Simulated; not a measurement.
# Calculated records

**Lattice dynamics of Ba3PbO (model cell, started as antiperovskite)**

Symmetry: Pm-3m, No. 221, cubic system. Conventional cell: a = 5.414 Å, b = 5.414 Å, c = 5.414 Å, α = 90.00°, β = 90.00°, γ = 90.00°. Pb has 12 Ba at 3.83 Å nearest. Nearest to O lie 6 Ba at 2.71 Å. Nearest to Ba lie 2 O at 2.71 Å. Farther neighbours and most contacts between anions are not listed.

```xyz
5
Lattice="5.4139 0.0000 0.0000 0.0000 5.4139 0.0000 0.0000 0.0000 5.4139" Properties=species:S:1:pos:R:3 pbc="T T T"
Pb    0.0000    0.0000    0.0000
O     2.7070    2.7070    2.7070
Ba    2.7070    2.7070    0.0000
Ba    2.7070    0.0000    2.7070
Ba    0.0000    2.7070    2.7070
```

| Item | Value |
| --- | --- |
| method | DFT PBEsol, scalar-relativistic, plane waves, PAW; PAW set soft_1 |
| program | unnamed code |
| settings of one run | cutoff 420 eV, 8×8×8 k-mesh, 2×2×2 q-mesh, Methfessel-Paxton occupations, smearing width 0.2 eV, PAW set soft 1 |
| cost | 5 runs, 5.2 min in all on 8 threads of Arm Neoverse V1, shared host (the runs of this entry) |
| notes | The structure was built from a prototype and need not be the compound’s stable phase. The program’s warnings: vibrations at or below zero. With no gap, or one that is small against the smearing, the frequencies hang on the k mesh and the smearing, most of all near Kohn anomalies. Spin-orbit coupling is left out, which can matter for the heavy elements here. The PAW files were made for PBE and serve the other functionals too. The starting cell was built on a prototype and not taken from a measurement, so the phase need not exist. These are harmonic frequencies at zero temperature: anharmonic shifts, linewidths and thermal expansion are left out. |
| space group after relaxation (within 0.01 Å) | Pm-3m |
| volume per atom | 31.7 Å³ |
| electronic character | no gap on this mesh |
| highest optical mode at the zone centre (no LO-TO term) | 155 cm⁻¹ |
| lowest optical zone-centre mode | 41.4 cm⁻¹ |
| lowest mode on the q mesh (acoustic modes at Γ apart) | -14.1 cm⁻¹ |
| highest frequency on the path or at a solved wavevector | 284 cm⁻¹ |
| imaginary modes on the 2×2×2 q mesh | yes |

Modes are clearly imaginary (beyond 10i cm⁻¹) at 1 of the 4 irreducible wavevectors, most at q = (-0.5, -0.5, -0.5) (14.1i cm⁻¹), so this structure is not a minimum of the energy. The optical modes at Γ span 41 to 155 cm⁻¹.

[Logs are printed without paths, hosts, clocks, repeated set-up lines and the standing remarks that a program may print on its own settings, such as how far it seeks lower states.]

[Hosts, paths, dates, database ids (printed as entryN), source tags and the programs' standing remarks are cut or masked in the printed files.]
